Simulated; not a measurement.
## 1T-SrCl2 5 layers, AA: dipole of the cell against applied field, fitted and tested on a withheld row

System: 1T-SrCl2 5 layers, AA, 10 Cl and 5 Sr in the cell. Cell as run: a = 4.318, b = 4.318, c = 42.385 Å, angles 90.0, 90.0, 120.0°, 15 atoms. From the study “5-layer 1T-SrCl2 (AA) in a perpendicular field”.

Method: plane-wave DFT, LDA, built-in PAW; response to a field along the normal, atoms held. The program's warnings: xc potential rough in thin density. Semilocal functionals give gaps that are too small, and excitons are not included. Spin-orbit coupling is left out.

Results; the value marked ? is withheld:

```
applied field (V/Å)  dipole of the cell (e·Å)
              -0.05                   -0.0760
                  0                    0.0000
               0.05                         ?
                0.1                    0.1520
                0.2                    0.3040
                0.3                    0.4562
```

Fit the rows given and predict the dipole of the cell at applied field = 0.05 V/Å.

**Law.** In a weak field the induced dipole is proportional to the field, so the points should lie on a straight line whose intercept is the permanent dipole. In symbols, p = c0 + c1 F, with dipole of the cell in e·Å.

**Fit.** Least squares on 5 rows: the means are 0.11 for F and 0.16724 for the value; the sums about the means are Sxx = 0.082 and Sxy = 0.124678. So c1 = Sxy/Sxx = 1.52046 and c0 = 0.16724 − c1 × 0.11 = -1.0976e-5.

```
applied field (V/Å)  computed       fit  computed − fit
              -0.05   -0.0760  -0.07603         0.00003
                  0    0.0000  -0.00001         0.00001
                0.1    0.1520   0.15204        -0.00004
                0.2    0.3040   0.30408        -0.00008
                0.3    0.4562   0.45613         0.00007
```

The slope, 1.52 e Å²/V, is the response of the cell; times 14.40 eV Å it is a polarisability volume α of 21.9 Å³. Over the cell's area of 16.15 Å², 4πα/A = 17 Å, which in a slab model is d (1 − 1/ε).

**Prediction.** At applied field = 0.05 V/Å the law predicts 0.07601 e·Å. The computed value is 0.0760 e·Å, within one unit of its last digit of the prediction. The row lies between fitted rows, so this is an interpolation. The miss is of the size of the rounding of the printed values.

Wall times in the study that this comes from, which may hold more runs than are used here (LDA, SrCl2, 15 atoms, k-mesh 12×12×1, cutoff 420 eV), all on 4 threads of Arm Neoverse V1, shared host:

| run | runs | wall time |
| --- | --- | --- |
| SCF, bands and DOS | 2 | 1.8 to 2 min each |
| SCF and bands | 4 | 93 to 97 s each |

[Logs are printed without paths, hosts, clocks, repeated set-up lines and the standing remarks that a program may print on its own settings, such as how far it seeks lower states.]

[Hosts, paths, dates, database ids (printed as entryN), source tags and the programs' standing remarks are cut or masked in the printed files.]

[Maps of the electrostatic potential energy from the program leave out the sawtooth potential of an applied field or a dipole correction, so their vacuum need not be flat; planar profiles and work functions include it.]
